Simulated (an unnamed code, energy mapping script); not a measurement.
# Spin model of MnS from collinear orders

Aim: the exchange couplings of MnS from the energies of a few collinear orders, and the ordering temperature that they give.

Main program and level: unnamed code; LDA with U = 3.2 eV on Mn d, all-electron-atomic projectors, standard search for lower states, all-electron-atomic projectors, k-point spacing 0.3 1/Å; plane waves, collinear spin, no spin–orbit coupling.

The database entry behind the starting cell differs from later determinations by our own check (an axis about 0.2 % short against later determinations), so it need not match the best structure at ambient conditions.

In doubt: warnings of the run leave room for a lower electronic state (step 3), so energies may not be the lowest and differences between runs may mislead.

## 1. Starting point

It takes space group Fm-3m (No. 225, cubic). Conventional cell: a = 5.209 Å, b = 5.209 Å, c = 5.209 Å, α = 90.00°, β = 90.00°, γ = 90.00°. Nearest to Mn lie 6 S at 2.60 Å. Nearest to S lie 6 Mn at 2.60 Å. Farther neighbours and most contacts between anions are not listed.

As a file:

```cif
data_structure
_symmetry_space_group_name_H-M 'P 1'
_symmetry_Int_Tables_number 1
_cell_length_a 3.6833
_cell_length_b 3.6833
_cell_length_c 3.6833
_cell_angle_alpha 60.000
_cell_angle_beta 60.000
_cell_angle_gamma 60.000
_cell_volume 35.33
loop_
_atom_site_label
_atom_site_type_symbol
_atom_site_fract_x
_atom_site_fract_y
_atom_site_fract_z
_atom_site_occupancy
Mn1 Mn 0.00000 0.00000 0.00000 1
S2 S 0.50000 0.50000 0.50000 1
```

A Hubbard U penalises fractional filling of the shell. It raises the cost of virtual hops to the neighbours, so couplings that rest on such hops usually weaken. Settings are also changed on purpose: standard search for lower states, all-electron-atomic projectors, k-point spacing 0.3 1/Å.

## 2. A first run with parallel moments

One run in the crystal's own cell, under PBE with U = 3.6 eV on Mn d, shows which elements keep a moment. Transition or f elements with 0.3 μB or more enter the spin model; moments induced on other atoms do not.

File input.yaml:

```yaml
crystal:
  lattice:
    - [0.0, 2.6045, 2.6045]
    - [2.6045, 0.0, 2.6045]
    - [2.6045, 2.6045, 0.0]
  atoms:
    - { symbol: Mn, position: [0.0, 0.0, 0.0], spin: 4.5 }
    - { symbol: S, position: [0.5, 0.5, 0.5] }
magnetization:
  spin_polarized: true
kpoints:
  mp_grid: { grid: [9, 9, 9] }
hamiltonian:
  xc: pbe
  hubbard: { sites: [{ species: Mn, l: d, u_eff: 3.6 }] }
scf:
  occupations: { method: fermi_dirac, width: 0.05 }
output:
  eigenvalues: true
```

Run with:

```console
$ dft run input.yaml --threads 2 --pin off --max-ram 5120MiB --backend cpu --events-out ev --progress --plain --runs-dir out
```

Numbers of over 12 decimals in the logs are rounded to 6 here.

What it wrote:

```text
Mn: projections on atomic orbitals take those of the free atom [Ne] 3s2 3p6 3d5 4s2, of charge +0.00 (hamiltonian.pseudopotentials.projection_atoms); the dataset's partial waves leave at most 9.0e-7 of an orbital's norm unspanned inside its sphere
S: projections on atomic orbitals take those of the free atom [Ne] 3s2 3p4, of charge +0.00 (hamiltonian.pseudopotentials.projection_atoms); the dataset's partial waves leave at most 1.6e-7 of an orbital's norm unspanned inside its sphere
Engine: dft, aarch64-unknown-linux-gnu
Pseudopotentials: kind: paw
Pseudopotential: Mn, paw, valence charge 15, recommended cutoff 420 eV (normal), Mn.paw
Pseudopotential: S, paw, valence charge 6, recommended cutoff 420 eV (normal), S.paw
Functional definition: PBE
  parameter kappa = 0.804
  parameter beta = 0.066725
  exchange = pbe_x(kappa = kappa, mu = beta*pi^2/3)
  correlation = pbe_c(beta = beta)
Crystal: 2 atoms, lattice volume = 35.335 Å³
Basis set: ecut = 420 eV, 701 PW (Γ)
Bands: 17, of which v1, the nominal top of the filled ones, is band 11 counted from 1 (10 counted from 0)
Symmetry: 48 space group operations
Space group: Fm-3m (ITA 225), of the structure as read, at distance tolerance 3.3e-5 Å
Magnetic group: BNS 225.116 (UNI 1618), of the structure as read, at distance tolerance 3.3e-5 Å
k-points: 35 of 729
Non-local potential: Mn, projectors of the file, l = 0: 3, l = 1: 2, l = 2: 3, l = 3: 1
Non-local potential: S, projectors of the file, l = 0: 2, l = 1: 2, l = 2: 2
PAW form: soft (Blöchl's): semilocal exchange-correlation on the pseudo side does not see the compensation charge
PAW one-centre angular grid: Mn, 590 points (default); XC on 64 Gauss nodes
PAW one-centre angular grid: S, 110 points (default); XC on 64 Gauss nodes
Initial density: superposition of atomic densities (chi_scale 0.1, normalization cell, long waves kept (reshape's long-wave potential 0.00 eV rms))
Starting moments: Σ|m| = 4.5 μB on 1 of 2 sites
Initial wavefunctions: pseudopotential atomic-orbital guess
Functional: x = pbe(κ = 0.804, μ = 0.219515), c = pbe(β = 0.066725)
SCF iter   1: F=—  HF=-4801.127804 eV  |F-HF|=—  |Δ(HF+E_count)|=         —  Δρ=6.25e-2 (↑6.25e-2 ↓2.86e-2)  dr2=1.87e0  dr2_m=2.11e-1  M=4.970 μB ∫|m|=4.970 μB  β_m=1.00  ethr=3.10e-3  ⟨swp⟩=4.3  Hψ=5538  notcnv=0
preconditioner: auto → Kerker (q_TF=auto, 2.502 Å⁻¹)  [metal: Δε(μ)=0.075 eV  Ē_g=10.557 eV  σ=0.050 eV  W_gap=0.35  n_scr=14 (ndim 8)  ℏωp=22.5 eV  f_vac=0.000  D(μ)=0.36/eV (n_scr^D=0)]
spin=Collinear: Kerker preconditioning applied to the charge; magnetization (m = ρ↑ − ρ↓) channel mixes plain (no charge-response kernel on spin).
[...]
Mixer restart at iter 5: flushing history
spin-set hold released at iteration 5 (site moments contracting): the magnetisation degrees of freedom join the quasi-Newton model from the next iteration; the mixer history was flushed
SCF iter   6: F=—  HF=-4801.137330 eV  |F-HF|=—  |Δ(HF+E_count)|=   1.25e-2  Δρ=5.67e-4 (↑3.46e-4 ↓5.67e-4)  dr2=8.13e-5  dr2_m=4.69e-5  M=5.000 μB ∫|m|=5.000 μB  β_m=0.65  ethr=4.68e-7  ⟨swp⟩=2.8  Hψ=1824  notcnv=0  defer=57
SCF iter   7: F=—  HF=-4801.149530 eV  |F-HF|=—  |Δ(HF+E_count)|=   1.22e-2  Δρ=3.88e-4 (↑3.88e-4 ↓1.74e-4)  dr2=9.49e-5  dr2_m=4.82e-6  M=5.000 μB ∫|m|=5.000 μB  β_m=0.51  ethr=3.87e-7  ⟨swp⟩=2.0  Hψ=1869  notcnv=0  defer=57
SCF iter   8: F=—  HF=-4801.149499 eV  |F-HF|=—  |Δ(HF+E_count)|=   3.13e-5  Δρ=9.32e-5 (↑9.32e-5 ↓6.91e-5)  dr2=3.37e-6  dr2_m=1.04e-6  M=5.000 μB ∫|m|=5.000 μB  β_m=0.45  ethr=3.87e-7  ⟨swp⟩=2.1  Hψ=1814  notcnv=0  defer=57
SCF iter   9: F=—  HF=-4801.149498 eV  |F-HF|=—  |Δ(HF+E_count)|=   3.60e-7  Δρ=3.82e-5 (↑3.82e-5 ↓3.19e-5)  dr2=1.56e-7  dr2_m=3.29e-7  M=5.000 μB ∫|m|=5.000 μB  β_m=0.73  ethr=1.61e-8  ⟨swp⟩=2.0  Hψ=1665  notcnv=0  defer=57
SCF iter  10: F=-4801.149499 eV  HF=-4801.149499 eV  |F-HF|=2.05e-9  |Δ(HF+E_count)|=   3.50e-7  Δρ=6.29e-6 (↑2.73e-6 ↓6.29e-6)  dr2=8.75e-9  dr2_m=6.44e-9  M=5.000 μB ∫|m|=5.000 μB  ethr=4.76e-10  ⟨swp⟩=5.8  Hψ=4365  notcnv=0
SCF 1 converged in 10 iterations: F = -4801.149499 eV  dr2 = 8.75e-9
[...]
SCF converged after 10 iterations
Magnetization: 5.0000 μB (13.0000 up, 8.0000 down)
Absolute magnetization: 5.0000 μB (∫|ρ↑−ρ↓|, with the PAW one-centre terms)
Spin contamination: 0.0109 ħ² per cell (⟨S²⟩ above its minimum at these occupations)
Per-site moments (μB) at R_I (Å): [(4.489975, 1.074356), (0.124062, 1.074356)]
Free energy (F): -4801.149499 eV
Harris-Foulkes:  -4801.149499 eV  (|F-HF|=2.05e-9)
Internal energy: -4801.149493 eV  (E = F + TS)
E sigma→0 (E₀):  -4801.149496 eV
Entropy (-TS):   -0.000006 eV (-0.003 meV/atom)
Fermi energy:    10.624303 eV
--- Per-component energies (eV) ---
  E_band       = -308.718214
  E_kinetic    = 405.405758
  E_local      = -2452.047868  (includes V_loc(G=0)·N_el)
  E_nonlocal   = 281.853268
  E_hartree    = 1004.074482
  E_xc         = -208.273635
  E_vxc        = -229.536864  (∫ρ·V_xc dr)
  E_hubbard    = 0.516132  (on-site DFT+U / exact-exchange correction)
  E_vhub       = -8.441815  (the Hubbard potential's part of the band-sum identity)
  E_paw        = -1907.563446  (= ΣΔE_a)
  E_vpaw       = -314.100457  (= ΣTr[D̂ρ^β])
  E_aug_tail   = -0.000008  (compensation charges beyond the density's cutoff)
  E_ewald      = -1925.114175
  E_smearing   = -0.000006  (= −TS)
  E_closure    = -0.000000  (closes the sum)
  Σ components = -4801.149499   (vs F -4801.149499, Δ=0.00e0)
--- Band table (eV; the first three rows and the last of 70) ---
  k-point 0 ↑: bands = [... 7 lower, 4.8010, 4.9189, 4.9189, 8.6808, 8.6808, 8.6808, 12.0608, 18.8187, ... 2 higher]
  k-point 1 ↑: bands = [... 7 lower, 4.7554, 4.8830, 4.8830, 7.9179, 8.8705, 8.8705, 12.8601, 17.8834, ... 2 higher]
  k-point 2 ↑: bands = [... 7 lower, 4.4733, 5.0049, 5.0049, 6.8151, 9.3222, 9.3222, 13.8307, 17.1941, ... 2 higher]
  k-point 34 ↓: bands = [... 7 lower, 6.6488, 12.5480, 12.6346, 12.9700, 13.1986, 13.4598, 16.1180, 17.6710, ... 2 higher]
Occupation matrices written to <dir>
```

Wall time 1.6 s (2 threads of Arm Neoverse V2, shared host); peak memory 0.31 GiB; 2.9 s of CPU time.

Spin moment in the sphere by atom:

```csv
atom,spin moment in the sphere (μB)
Mn1,4.49
S2,0.12
```

The run ends ferromagnetic; Mn carries the moments.

## 3. Run 1 (parallel; cell A, 4 atoms)

Each cell gets its own parallel run on the same mesh, so that most of the mesh error cancels in the differences.

File input.yaml:

```yaml
crystal:
  lattice:
    - [0.0, -2.6045, -2.6045]
    - [-2.6045, 0.0, -2.6045]
    - [2.6045, 2.6045, -5.209]
  atoms:
    - { symbol: Mn, position: [0.5, 0.5, 0.5], spin: 4.5 }
    - { symbol: Mn, position: [0.0, 0.0, 0.0], spin: 4.5 }
    - { symbol: S, position: [0.75, 0.75, 0.75] }
    - { symbol: S, position: [0.25, 0.25, 0.25] }
magnetization:
  spin_polarized: true
kpoints:
  mp_grid: { grid: [7, 7, 7] }
hamiltonian:
  xc: lda
  hubbard:
    sites: [{ species: Mn, l: d, u_eff: 3.2 }]
    projectors: all-electron-atomic
scf:
  occupations: { method: fermi_dirac, width: 0.05 }
  lower_state_search: standard
output:
  eigenvalues: true
```

What it wrote:

```text
[...]
Crystal: 4 atoms, lattice volume = 70.670 Å³
Basis set: ecut = 420 eV, 1401 PW (Γ)
Bands: 31, of which v1, the nominal top of the filled ones, is band 21 counted from 1 (20 counted from 0)
Symmetry: 24 space group operations
[...]
k-points: 44 of 343
[...]
Starting moments: Σ|m| = 9 μB on 2 of 4 sites
[...]
SCF iter   1: F=—  HF=-9420.577095 eV  |F-HF|=—  |Δ(HF+E_count)|=         —  Δρ=5.59e-2 (↑5.59e-2 ↓3.33e-2)  dr2=4.30e0  dr2_m=2.39e-1  M=9.652 μB ∫|m|=9.652 μB  β_m=1.00  ethr=3.10e-3  ⟨swp⟩=4.9  Hψ=9995  notcnv=0
[...]
SCF iter  11: F=-9420.333512 eV  HF=-9420.333512 eV  |F-HF|=1.79e-9  |Δ(HF+E_count)|=   1.37e-7  Δρ=6.16e-6 (↑6.16e-6 ↓4.72e-6)  dr2=7.62e-8  dr2_m=1.73e-9  M=9.993 μB ∫|m|=9.993 μB  ethr=2.38e-10  ⟨swp⟩=6.9  Hψ=10332  notcnv=0
SCF 1 converged in 11 iterations: F = -9420.333512 eV  dr2 = 7.62e-8
[...]
Symmetry: 12 space group operations
Starting moments: Σ|m| = 9.08 μB on 2 of 4 sites
the translation (0.5, 0.5, 0.5) carries every atom to within crystal.symmetry.tolerance of an atom of its element with the starting moment reversed, but both spin channels are solved: the dense FFT box has an odd point count along it
SCF iter   1: F=—  HF=-9421.370122 eV  |F-HF|=—  |Δ(HF+E_count)|=         —  Δρ=4.80e-2 (↑4.80e-2 ↓4.80e-2)  dr2=4.35e0  dr2_m=3.45e-1  M=0.000 μB ∫|m|=8.985 μB  β_m=1.00  ethr=3.10e-3  ⟨swp⟩=4.1  Hψ=10144  notcnv=0  defer=2
[...]
spin=Collinear: Resta preconditioning applied to the charge; magnetization (m = ρ↑ − ρ↓) channel mixes plain (no charge-response kernel on spin).
SCF iter   2: F=—  HF=-9420.604267 eV  |F-HF|=—  |Δ(HF+E_count)|=   7.66e-1  Δρ=1.83e-2 (↑1.83e-2 ↓1.83e-2)  dr2=6.80e-1  dr2_m=5.70e-2  M=-0.000 μB ∫|m|=9.157 μB  β_m=1.00  ethr=3.10e-3  ⟨swp⟩=3.2  Hψ=5532  notcnv=0  defer=204
[...]
SCF iter  14: F=-9420.522687 eV  HF=-9420.522687 eV  |F-HF|=3.06e-9  |Δ(HF+E_count)|=   4.14e-8  Δρ=9.78e-7 (↑4.96e-7 ↓9.78e-7)  dr2=3.25e-9  dr2_m=7.65e-11  M=0.000 μB ∫|m|=9.238 μB  ethr=3.38e-11  ⟨swp⟩=1.0  Hψ=7325  notcnv=0
SCF 2 converged in 14 iterations: F = -9420.522687 eV  dr2 = 3.25e-9
[...]
WARN: the input gives starting moments of one sign, and an SCF from antiferromagnetic starting moments (-4.54, 4.54, 0.00, 0.00 Bohr magnetons, atom by atom) closed 189.18 meV lower in free energy than the state that the run had reached (-9420.333512 eV): every number and product of the report is of that SCF, unless a later one, a look outside its group or a two-sided probe led on from there, or a search from the state of the run's own order led to another. It is not held to 12 operations of the crystal's symmetry, which are not found to keep those moments or, where shells were raised to Hund's moment, may not keep their filling. [rest of the remark cut]
SCF converged after 14 iterations
an eigenvalue changed by more than its tolerance at an iteration that met the thresholds in force, so the SCF went on 2 times, its first undamped step at iteration 12: the last check found none over its tolerance
Magnetization: 0.0000 μB (21.0000 up, 21.0000 down)
Absolute magnetization: 9.2408 μB (∫|ρ↑−ρ↓|, with the PAW one-centre terms)
[...]
Per-site moments (μB) at R_I (Å): [(-4.320250, 1.074356), (4.320253, 1.074356), (-8.908888477895961e-7, 1.074356), (-8.908888475854893e-7, 1.074356)]
Free energy (F): -9420.522687 eV
[...]
Internal energy: -9420.522687 eV  (E = F + TS)
E sigma→0 (E₀):  -9420.522687 eV
Fermi energy:    10.295528 eV
[...]
--- Band table (eV; the first three rows and the last of 88) ---
  k-point 0 ↑: bands = [... 17 lower, 8.3915, 8.4683, 8.4683, 8.4742, 11.8320, 11.8320, 11.8906, 12.1302, ... 6 higher]
  k-point 1 ↑: bands = [... 17 lower, 8.0587, 8.1016, 8.8274, 8.8274, 11.8142, 11.8142, 11.8613, 12.4624, ... 6 higher]
  k-point 2 ↑: bands = [... 17 lower, 7.7736, 7.7736, 9.1774, 9.1774, 11.7332, 11.7648, 11.7648, 12.4930, ... 6 higher]
  k-point 43 ↓: bands = [... 17 lower, 6.4605, 6.6987, 8.1757, 8.4286, 11.7005, 11.9495, 12.2174, 12.2312, ... 6 higher]
Occupation matrices written to <dir>
```

It took 14 s on 2 threads; peak memory 0.49 GiB.

Spin moment in the sphere by atom:

```csv
atom,spin moment in the sphere (μB)
Mn1,-4.32
Mn2,4.32
S3,0.00
S4,0.00
```

The run ends antiferromagnetic, not as typed: a moment turned or collapsed in the SCF or in the program's search for a lower state.

[end of part 1 of 2]

[Logs and program files are shortened in this print: banners, set-up blocks, solver, clock and traceback lines can be left out without a mark of their own.]

[Logs are printed without paths, hosts, clocks, repeated set-up lines and the standing remarks that a program may print on its own settings, such as how far it seeks lower states.]

[Hosts, paths, dates, database ids (printed as entryN), source tags and the programs' standing remarks are cut or masked in the printed files.]

[Where a cell is said to come from a database of computed structures, the database is the Materials Project.]
